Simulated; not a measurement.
# Calculated records

## Void in SiC (68 atoms): support functions against a reference

The cell holds 68 atoms: 34 Si and 34 C. Its edges and angles: a = 9.228 Å, b = 9.228 Å, c = 10.096 Å, α = 90.0°, β = 90.0°, γ = 120.0°. It derives from SiC (wurtzite), repeated 3×3×2. wurtzite SiC (a = 3.076 A, c = 5.048 A), 3 x 3 x 2 conventional cells, the 2 Si, 2 C nearest the centre removed; not relaxed, displaced by a Gaussian of 0.02 A. Nearest the centre at fractional (0.525, 0.519, 0.507): C65 at 2.41 Å, C30 at 2.48 Å, Si59 at 2.62 Å, Si37 at 2.65 Å, C36 at 2.66 Å, Si43 at 2.74 Å, Si35 at 2.76 Å, C66 at 3.10 Å.

* method: Kohn-Sham DFT, PBE, PAW (set soft_2), plane waves (and 3 further levels or steps)
* program: unnamed code
* settings of one run: cutoff 420 eV, 2×2×1 k-mesh, Gaussian occupations, smearing width 0.025 eV, threads 4, repeats 1×1×1
* cost: 10 runs, 13 min in all on 4 threads of Arm Neoverse V2, shared host (the runs of this entry)
* notes: The geometry was built by rule, was displaced at random and isn’t relaxed at this level: its force components are 0.68 eV/Å r.m.s. The main run has no spin polarisation, so any moments at edges, vacancies or dangling bonds can’t form in it.
* free energy per atom: -443.3617 eV/atom
* density: 3.04 g/cm³
* pressure: 1.818 GPa
* r.m.s. force component: 0.6801 eV/Å
* wall time of the 10 DFT runs: 13 min

Against plane waves at 420 eV, the forces differ by 0.38 meV/Å (0.055 %) with support functions medium, and by 0.19 meV/Å in the closest run (support functions high). At 68 atoms the fastest of the runs at a preset level, support functions low, takes roughly 3.4 times the time of plane waves (whose run also made extra analyses, so the like-for-like ratio is larger), in 13 SCF cycles against 9.

[Hosts, paths, dates, database ids (printed as entryN), source tags and the programs' standing remarks are cut or masked in the printed files.]
